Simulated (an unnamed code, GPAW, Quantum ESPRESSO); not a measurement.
# A ZnO sheet with a substitutional Co in every 8 sites: bands and core levels, part 2 of 9

Wanted: the XPS lines and the band structure of a ZnO sheet with a substitutional Co in every 8 sites.

unnamed code, Quantum ESPRESSO 7.5 and GPAW 26.7.0; DFT, PBE, plane-wave PAW, default files, scalar-relativistic (the session's first sound run).

So far, gap on the k-mesh (eV): step 2 (the plain sheet) 1.65.

### 3. Relaxing the atoms

System of this step: Zn4CoO3. The cell holds 8 atoms: 1 Co, 4 Zn and 3 O. Cell: a = 6.580 Å, b = 6.580 Å, c = 14.602 Å, α = 90.0°, β = 90.0°, γ = 120.0°. It derives from ZnO. How the cell was made: modified sheet; atom substituted; group: Co. Vacuum lies along c.

The cut or typed positions aren't at rest, and spectra shift with geometry, so the relaxation comes first. A dipole correction cancels the field between unlike faces.

input.yaml reads:

```yaml
crystal:
  lattice:
    - [6.58, 0.0, 0.0]
    - [-3.29, 5.6984471569, 0.0]
    - [0.0, 0.0, 14.6017260665]
  atoms:
    - { symbol: Co, position: [0.334727123, 0.168010577, 0.520604621], spin: 2.0 }
    - { symbol: Zn, position: [0.164950867, 0.332873426, 0.482756535], spin: 0.3 }
    - { symbol: Zn, position: [0.667527615, 0.833952926, 0.482666034] }
    - { symbol: O, position: [0.335947461, 0.66162412, 0.482179286] }
    - { symbol: Zn, position: [0.166008961, 0.82901269, 0.481042086], spin: 0.3 }
    - { symbol: O, position: [0.83230177, 0.667667437, 0.480934371] }
    - { symbol: O, position: [0.831422211, 0.164348544, 0.480373246] }
    - { symbol: Zn, position: [0.665441018, 0.333724575, 0.479395379], spin: 0.3 }
magnetization:
  spin_polarized: true
kpoints:
  mp_grid: { grid: [6, 6, 1] }
scf:
  occupations: { method: fermi_dirac, width: 0.03 }
  n_extra_bands: 8
hamiltonian:
  xc: pbe
  pseudopotentials: { kind: paw }
output:
  forces: true
  write_potential: true
  volumetric_format: []
efield:
  axis: 3
  dipole_correction: true
relax:
  f_tol: 0.03
  max_steps: 45
```

Launch:

```bash
dft run input.yaml --threads 8 --pin off --max-ram 22528MiB --backend cpu --events-out ev --progress --plain --runs-dir out
```

Numbers of over 12 decimals in the logs are rounded to 6 here.

The program printed:

```text
Warning: the band count 50 (scf.n_extra_bands) hosts the net moment |M| = 2.9000 μB (N_el = 83) but caps the reachable moment at 2·n_bands − N_el = 17.0000 μB, below the 52 bands that the automatic rule leaves for it — a moment growing past the seed, or the majority channel's smearing tail, pins there with fewer empty majority states than that count leaves; raise or omit scf.n_extra_bands unless the cap is intended
[...]
Crystal: 8 atoms, lattice volume = 547.503 Å³
Basis set: ecut = 420 eV, 10525 PW (Γ), exchange–correlation on 90×90×200 points (8 copies of the dense FFT grid, shifted against one another)
Bands: 50, of which v1, the nominal top of the filled ones, is band 42 counted from 1 (41 counted from 0)
Symmetry: 1 space group operations
k-points: 20 of 36 (time reversal used)
[...]
Starting moments: Σ|m| = 2.9 μB on 4 of 8 sites
[...]
SCF iter   1: F=—  HF=-20101.187618 eV  |F-HF|=—  |Δ(HF+E_count)|=         —  Δρ=3.39e-2 (↑3.39e-2 ↓3.37e-2)  dr2=2.64e1  dr2_m=4.82e-1  M=1.644 μB ∫|m|=2.075 μB  β_m=0.69  ethr=3.10e-3  p=0.000 e·Å  D=1.83e-6 V/Å  ΔV_dip=-0.00 eV  dr2_dipole=9.70e-3  V_vac-E_F(+/−)=5.45/5.45 eV  ⟨swp⟩=10.8  Hψ=9814  notcnv=0
[...]
efield: sawtooth ramp at fractional position 0.9500 (placed from the atoms, in the widest stretch of the axis that holds none; the zero of the levels goes with the place), width 0.1000; the density the first Hamiltonian is built on has a dipole p = 0.000 e·Å; the dipole correction subtracts the counter field D = 1.83e-6 V/Å, which shifts the + side's vacuum level by -0.00 eV against the − side's; the planar-averaged density in the ramp window peaks in size at 7.5e-6 e/Å³
[...]
spin=Collinear: LDOS preconditioning applied to the charge; magnetization (m = ρ↑ − ρ↓) channel mixes plain (no charge-response kernel on spin).
SCF iter   2: F=—  HF=-20098.439211 eV  |F-HF|=—  |Δ(HF+E_count)|=    2.75e0  Δρ=2.11e-2 (↑2.11e-2 ↓2.10e-2)  dr2=1.19e1  dr2_m=6.45e-2  M=1.583 μB ∫|m|=2.103 μB  β_m=0.53  ethr=3.10e-3  p=0.006 e·Å  D=1.93e-3 V/Å  ΔV_dip=-0.03 eV  dr2_dipole=4.45e-3  V_vac-E_F(+/−)=4.89/4.91 eV  ⟨swp⟩=2.9  Hψ=4169  notcnv=0  defer=103
density mixer auto → msr1: a metal under ldos (density of states about μ 0.89 of a free-electron gas's, 68 screened modes)
SCF iter   3: F=—  HF=-20097.283025 eV  |F-HF|=—  |Δ(HF+E_count)|=    1.16e0  Δρ=8.46e-3 (↑5.59e-3 ↓8.46e-3)  dr2=4.00e-1  dr2_m=1.58e-1  M=1.187 μB ∫|m|=1.976 μB  β_m=0.67  ethr=3.10e-3  p=0.021 e·Å  D=6.93e-3 V/Å  ΔV_dip=-0.10 eV  dr2_dipole=3.40e-6  V_vac-E_F(+/−)=3.75/3.85 eV  ⟨swp⟩=3.3  Hψ=4298  notcnv=0  defer=90
[...]
SCF iter  14: F=-20097.822594 eV  HF=-20097.822612 eV  |F-HF|=1.76e-5  |Δ(HF+E_count)|=   5.94e-6  Δρ=4.03e-5 (↑2.28e-5 ↓4.03e-5)  dr2=1.48e-5  dr2_m=8.22e-7  M=1.000 μB ∫|m|=1.377 μB  ethr=2.62e-8  p=0.027 e·Å  D=8.99e-3 V/Å  ΔV_dip=-0.13 eV  dr2_dipole=6.76e-7  V_vac-E_F(+/−)=3.65/3.78 eV  ⟨swp⟩=8.0  Hψ=16684  notcnv=0
SCF 1 converged in 14 iterations: F = -20097.822594 eV  dr2 = 1.48e-5
[...]
relax step   1: F+E_penalty+E_count = -20097.82259440 eV  Δ(F+E_penalty+E_count) = +0.000e0 eV  max|allowed force component| = 4.345e0 eV/Å  Δτ_max = 0.0000 Å  (14 SCF iters, dr2 threshold 2.25e-5 eV, accepted)
[...]
Starting moments: Σ|m| = 2.9 μB on 4 of 8 sites; this step starts from the density that it was given
[...]
iter 1 solved again at ethr=1.12e-3 eV; its pass at ethr=3.10e-3 eV (dr2=9.28e-1 eV) is discarded
SCF iter   1: F=—  HF=-20099.013017 eV  |F-HF|=—  |Δ(HF+E_count)|=         —  Δρ=2.06e-2 (↑7.45e-3 ↓2.06e-2)  dr2=9.20e-1  dr2_m=8.21e-1  M=1.000 μB ∫|m|=1.400 μB  β_m=1.00  ethr=1.12e-3  p=0.027 e·Å  D=8.99e-3 V/Å  ΔV_dip=-0.13 eV  dr2_dipole=2.06e-2  V_vac-E_F(+/−)=3.60/3.73 eV  ⟨swp⟩=1.0  Hψ=8677  notcnv=0  defer=41
efield: sawtooth ramp at fractional position 0.9500 (handed on by an earlier solve), width 0.1000; the density the first Hamiltonian is built on has a dipole p = 0.027 e·Å; the dipole correction subtracts the counter field D = 8.99e-3 V/Å, which shifts the + side's vacuum level by -0.13 eV against the − side's; the planar-averaged density in the ramp window peaks in size at 2.7e-6 e/Å³
[...]
spin=Collinear: Resta preconditioning applied to the charge; magnetization (m = ρ↑ − ρ↓) channel mixes plain (no charge-response kernel on spin).
SCF iter   2: F=—  HF=-20099.092335 eV  |F-HF|=—  |Δ(HF+E_count)|=   7.93e-2  Δρ=5.01e-3 (↑5.01e-3 ↓4.72e-3)  dr2=1.68e-1  dr2_m=3.97e-3  M=1.000 μB ∫|m|=1.363 μB  β_m=1.00  ethr=1.11e-3  p=-0.011 e·Å  D=-3.58e-3 V/Å  ΔV_dip=0.05 eV  dr2_dipole=1.18e-3  V_vac-E_F(+/−)=3.80/3.75 eV  ⟨swp⟩=3.0  Hψ=3961  notcnv=0  defer=125  κ⁻¹=1.0e0(r=1)
density mixer auto → broyden: gapped, with many states about μ (density of states about μ 0.68 of a free-electron gas's, 68 screened modes)
SCF iter   3: F=—  HF=-20099.086489 eV  |F-HF|=—  |Δ(HF+E_count)|=   5.85e-3  Δρ=3.02e-3 (↑3.02e-3 ↓2.93e-3)  dr2=5.44e-2  dr2_m=1.18e-4  M=1.000 μB ∫|m|=1.359 μB  β_m=1.00  ethr=2.02e-4  p=-0.020 e·Å  D=-6.61e-3 V/Å  ΔV_dip=0.10 eV  dr2_dipole=1.49e-5  V_vac-E_F(+/−)=3.75/3.66 eV  ⟨swp⟩=2.2  Hψ=3438  notcnv=0  defer=140  κ⁻¹=2.9e-2(r=2)
[...]
SCF iter  10: F=-20099.159363 eV  HF=-20099.159437 eV  |F-HF|=7.40e-5  |Δ(HF+E_count)|=   1.51e-5  Δρ=9.07e-5 (↑4.75e-5 ↓9.07e-5)  dr2=8.93e-5  dr2_m=2.68e-6  M=1.000 μB ∫|m|=1.464 μB  ethr=1.03e-8  p=0.016 e·Å  D=5.34e-3 V/Å  ΔV_dip=-0.08 eV  dr2_dipole=7.80e-7  V_vac-E_F(+/−)=3.34/3.42 eV  ⟨swp⟩=7.8  Hψ=15003  notcnv=0
SCF 2 converged in 10 iterations: F = -20099.159363 eV  dr2 = 8.93e-5
relax step   2: F+E_penalty+E_count = -20099.15936270 eV  Δ(F+E_penalty+E_count) = -1.337e0 eV  max|allowed force component| = 2.437e0 eV/Å  Δτ_max = 0.1900 Å  (10 SCF iters, dr2 threshold 1.00e-4 eV, accepted)
[...]
SCF iter  56: F=—  HF=-20099.605903 eV  |F-HF|=—  |Δ(HF+E_count)|=   3.94e-5  Δρ=1.81e-4 (↑3.44e-5 ↓1.81e-4)  dr2=5.77e-5  dr2_m=2.91e-5  M=1.001 μB ∫|m|=1.537 μB  ethr=1.24e-8  p=0.029 e·Å  D=9.44e-3 V/Å  ΔV_dip=-0.14 eV  dr2_dipole=2.74e-9  V_vac-E_F(+/−)=3.17/3.30 eV  ⟨swp⟩=7.7  Hψ=15221  notcnv=0
[...]
iteration 56: the SCF's residuals had fallen too slowly under its mixing. It goes on by minimising its free energy, and can end on another state than longer mixing would; under `scf.algorithm: density_mixing` no SCF does so, but by `scf.convergence.dm_fallback`
SCF iter  57: F=—  HF=-20099.606137 eV  |F-HF|=—  |Δ(HF+E_count)|=   2.33e-4  Δρ=5.57e-5 (↑5.57e-5 ↓3.53e-5)  dr2=1.70e-5  dr2_m=2.83e-6  M=1.001 μB ∫|m|=1.537 μB  ethr=1.24e-8  p=0.029 e·Å  D=9.63e-3 V/Å  ΔV_dip=-0.14 eV  dr2_dipole=5.52e-8  V_vac-E_F(+/−)=3.17/3.31 eV  ⟨swp⟩=8.1  Hψ=19352  notcnv=0
[...]
SCF iter  63: F=-20099.651515 eV  HF=-20099.651517 eV  |F-HF|=2.12e-6  |Δ(HF+E_count)|=  1.46e-11  Δρ=8.47e-6 (↑7.61e-6 ↓8.47e-6)  dr2=2.37e-6  dr2_m=1.14e-7  M=1.010 μB ∫|m|=1.661 μB  ethr=2.86e-9  p=0.068 e·Å  D=2.25e-2 V/Å  ΔV_dip=-0.33 eV  dr2_dipole=2.00e-7  V_vac-E_F(+/−)=3.08/3.41 eV  ⟨swp⟩=8.0  Hψ=15322  notcnv=0
SCF 3 converged in 63 iterations: F = -20099.651515 eV  dr2 = 2.37e-6
relax step   3: F+E_penalty+E_count = -20099.65151513 eV  Δ(F+E_penalty+E_count) = -4.922e-1 eV  max|allowed force component| = 1.716e0 eV/Å  Δτ_max = 0.1949 Å  (63 SCF iters, dr2 threshold 1.00e-4 eV, accepted)
[... from here on, the SCF cycles and remarks between the steps are left out ...]
relax step   4: F+E_penalty+E_count = -20099.94576393 eV  Δ(F+E_penalty+E_count) = -2.942e-1 eV  max|allowed force component| = 6.944e-1 eV/Å  Δτ_max = 0.1926 Å  (13 SCF iters, dr2 threshold 1.00e-4 eV, accepted)
relax step   5: F+E_penalty+E_count = -20100.16390621 eV  Δ(F+E_penalty+E_count) = -2.181e-1 eV  max|allowed force component| = 3.436e-1 eV/Å  Δτ_max = 0.2000 Å  (11 SCF iters, dr2 threshold 7.90e-5 eV, accepted)
relax step   6: F+E_penalty+E_count = -20100.20246514 eV  Δ(F+E_penalty+E_count) = -3.856e-2 eV  max|allowed force component| = 1.572e-1 eV/Å  Δτ_max = 0.1272 Å  (10 SCF iters, dr2 threshold 1.93e-5 eV, accepted)
relax step   7: F+E_penalty+E_count = -20100.20166391 eV  Δ(F+E_penalty+E_count) = +8.012e-4 eV  max|allowed force component| = 1.448e-1 eV/Å  Δτ_max = 0.0557 Å  (11 SCF iters, dr2 threshold 5.18e-6 eV, rejected (line search))
relax step   8: F+E_penalty+E_count = -20100.20979172 eV  Δ(F+E_penalty+E_count) = -7.327e-3 eV  max|allowed force component| = 7.603e-2 eV/Å  Δτ_max = 0.0271 Å  (23 SCF iters, accepted)
relax step   9: F+E_penalty+E_count = -20100.21150251 eV  Δ(F+E_penalty+E_count) = -1.711e-3 eV  max|allowed force component| = 4.693e-2 eV/Å  Δτ_max = 0.0324 Å  (13 SCF iters, dr2 threshold 1.21e-6 eV, accepted)
relax step  10: F+E_penalty+E_count = -20100.21154180 eV  Δ(F+E_penalty+E_count) = -3.929e-5 eV  max|allowed force component| = 4.109e-2 eV/Å  Δτ_max = 0.0183 Å  (15 SCF iters, accepted)
SCF iter   1: F=—  HF=-20100.211820 eV  |F-HF|=—  |Δ(HF+E_count)|=         —  Δρ=6.06e-4 (↑2.89e-4 ↓6.06e-4)  dr2=6.63e-4  dr2_m=7.92e-4  M=1.000 μB ∫|m|=1.835 μB  β_m=1.00  ethr=8.90e-6  p=0.230 e·Å  D=7.59e-2 V/Å  ΔV_dip=-1.11 eV  dr2_dipole=5.32e-6  V_vac-E_F(+/−)=2.84/3.95 eV  ⟨swp⟩=3.0  Hψ=4567  notcnv=0  defer=114
[...]
SCF iter  10: F=-20100.211945 eV  HF=-20100.211945 eV  |F-HF|=2.13e-8  |Δ(HF+E_count)|=   1.05e-7  Δρ=3.31e-6 (↑1.62e-6 ↓3.31e-6)  dr2=3.11e-8  dr2_m=5.24e-9  M=1.000 μB ∫|m|=1.835 μB  ethr=5.04e-11  p=0.231 e·Å  D=7.63e-2 V/Å  ΔV_dip=-1.11 eV  dr2_dipole=5.21e-11  V_vac-E_F(+/−)=2.84/3.96 eV  ⟨swp⟩=6.2  Hψ=12969  notcnv=0
SCF 11 converged in 10 iterations: F = -20100.211945 eV  dr2 = 3.11e-8
relax step  11: F+E_penalty+E_count = -20100.21194539 eV  Δ(F+E_penalty+E_count) = -4.036e-4 eV  max|allowed force component| = 3.008e-3 eV/Å  Δτ_max = 0.0096 Å  (10 SCF iters, accepted)
NSCF: frozen V_eff on 20 k-points
the band table was solved once a step of the walk had ended and its energy, with any forces and stress, was formed, with the checks that follow a solve (10175 applications of the Hamiltonian). They found nothing against the state; the energy, forces and stress were not computed again (output.eigenvalues in the input reference)
[...]
SCF converged after 10 iterations
Stability not checked: this state was not tested for a lower state beside it, because the mixer in use, unlike msr1, does not test its closes by its own steps (another_mixer; see scf.mixing.algorithm and scf.lower_state_search)
Magnetization: 1.0003 μB (42.0001 up, 40.9999 down)
Absolute magnetization: 1.8396 μB (∫|ρ↑−ρ↓|, with the PAW one-centre terms)
[...]
Per-site moments (μB) at R_I (Å): [(1.290256, 0.977829), (-0.010370, 0.786185), (-0.000812595, 0.785932), (-0.020791, 0.786185), (-0.010376, 0.786257), (-0.022166, 0.785932), (-0.022168, 0.785987), (-0.016138, 0.795140)]
Free energy (F): -20100.211945 eV
[...]
Internal energy: -20100.210967 eV  (E = F + TS)
E sigma→0 (E₀):  -20100.211456 eV
Entropy (-TS):   -0.000979 eV (-0.122 meV/atom)
Fermi energy:    -0.980179 eV
Dipole field:    D = 0.076325 V/Å  (p = 0.230935 e·Å, saw-weighted, corrected)
Work function:   Φ+ = 2.8445 eV   Φ− = 3.9590 eV
Levels:          The Fermi level and band energies are counted from a zero that moves with the ramp; work functions are not
[...]
--- Forces (eV/Å), atoms counted from 1 ---
  atom   1  Co    -0.00299120    -0.00103109     0.00098352
  atom   2  Zn     0.00145384    -0.00070461     0.00108451
  atom   3  Zn    -0.00120320    -0.00006785    -0.00057550
  atom   4  O     -0.00071978    -0.00058638    -0.00172166
  atom   5  Zn     0.00068317     0.00020292     0.00012196
  atom   6  O      0.00028656     0.00191478     0.00078122
  atom   7  O      0.00188257     0.00002646     0.00052956
  atom   8  Zn     0.00074525     0.00031997    -0.00116309
  max |Σ_I F_I| component: 1.37e-4 eV/Å
--- Band table (eV; the first three rows and the last of 40) ---
  k-point 0 ↑: bands = [... 38 lower, -2.4773, -2.3522, -2.1614, -2.0016, -0.5636, 0.7200, 0.7430, 0.9436, ... 4 higher]
  k-point 1 ↑: bands = [... 38 lower, -2.4905, -2.3693, -2.1686, -2.0126, -0.5329, 0.1974, 0.6457, 1.5001, ... 4 higher]
  k-point 2 ↑: bands = [... 38 lower, -2.5417, -2.4078, -2.1817, -2.0409, -0.6166, -0.1395, 0.4867, 1.9965, ... 4 higher]
  k-point 19 ↓: bands = [... 38 lower, -1.7403, -1.3643, -1.2631, -0.7685, -0.5132, 0.0405, 0.5378, 2.0665, ... 4 higher]
--- Relaxed structure (11 steps of the walk, 10 accepted, 0 SCFs on fresh bases) ---
  F+E_penalty+E_count = -20100.21194539 eV   max|allowed force component| = 3.008e-3 eV/Å
  atoms:
    - { symbol: Co, position: [0.325511, 0.161865, 0.580953] }
    - { symbol: Zn, position: [0.166979, 0.337869, 0.484504] }
    - { symbol: Zn, position: [0.672527, 0.835177, 0.465196] }
    - { symbol: O, position: [0.337509, 0.667791, 0.463223] }
    - { symbol: Zn, position: [0.167090, 0.827307, 0.484555] }
    - { symbol: O, position: [0.835098, 0.663439, 0.464718] }
    - { symbol: O, position: [0.835011, 0.169506, 0.464700] }
    - { symbol: Zn, position: [0.658602, 0.328261, 0.482103] }
```

It took 5 min on 8 threads of AMD EPYC 7R43, shared host; peak memory 3 GiB.

Relaxation path:

```
step  energy less that of the first step (eV)  largest force component (eV/Å)
   1                                   0.0000                          4.3448
   2                                  -1.3368                          2.4366
   3                                  -1.8289                          1.7155
   4                                  -2.1232                          0.6944
   5                                  -2.3413                          0.3436
   6                                  -2.3799                          0.1572
   7                                  -2.3791                          0.1448
   8                                  -2.3872                          0.0760
   9                                  -2.3889                          0.0469
  10                                  -2.3889                          0.0411
  11                                  -2.3894                          0.0030
```

Relaxation step 7 was tried and not accepted.

The atoms that moved most (Å):

```
atom      dx      dy      dz  length
 Co1  -0.040  -0.035   0.881   0.883
  O4  -0.010   0.035  -0.277   0.279
 Zn3   0.029   0.007  -0.255   0.257
  O6   0.032  -0.024  -0.237   0.240
  O7   0.007   0.029  -0.229   0.231
 Zn8  -0.027  -0.031   0.040   0.057
 Zn5   0.013  -0.010   0.051   0.054
 Zn2  -0.003   0.028   0.026   0.038
```

Numbers from this step:

```yaml
free_energy: -20100.2119 eV
energy_at_zero_smearing: -20100.2115 eV
smearing_term_ts: 9.79e-4 eV
fermi_energy: -0.9802 eV
gap_by_band_count: 0.2667 eV
magnetization: 1.000 μB
absolute_magnetization: 1.840 μB
site_moments: 1.290, -0.01037, -8.13e-4, -0.02079, -0.01038, -0.02217, -0.02217, -0.01614 μB
symmetry_operations: 1
```

The relaxation ends 299 meV an atom lower, with a largest force component of 0.0030 eV/Å.

(Part 2 of 9 ends here.)

[Logs are printed without paths, hosts, clocks, repeated set-up lines and the standing remarks that a program may print on its own settings, such as how far it seeks lower states.]

[Hosts, paths, dates, database ids (printed as entryN), source tags and the programs' standing remarks are cut or masked in the printed files.]

[Maps of the electrostatic potential energy from the unnamed code leave out the sawtooth potential of an applied field or a dipole correction, so their vacuum need not be flat; work functions include it.]
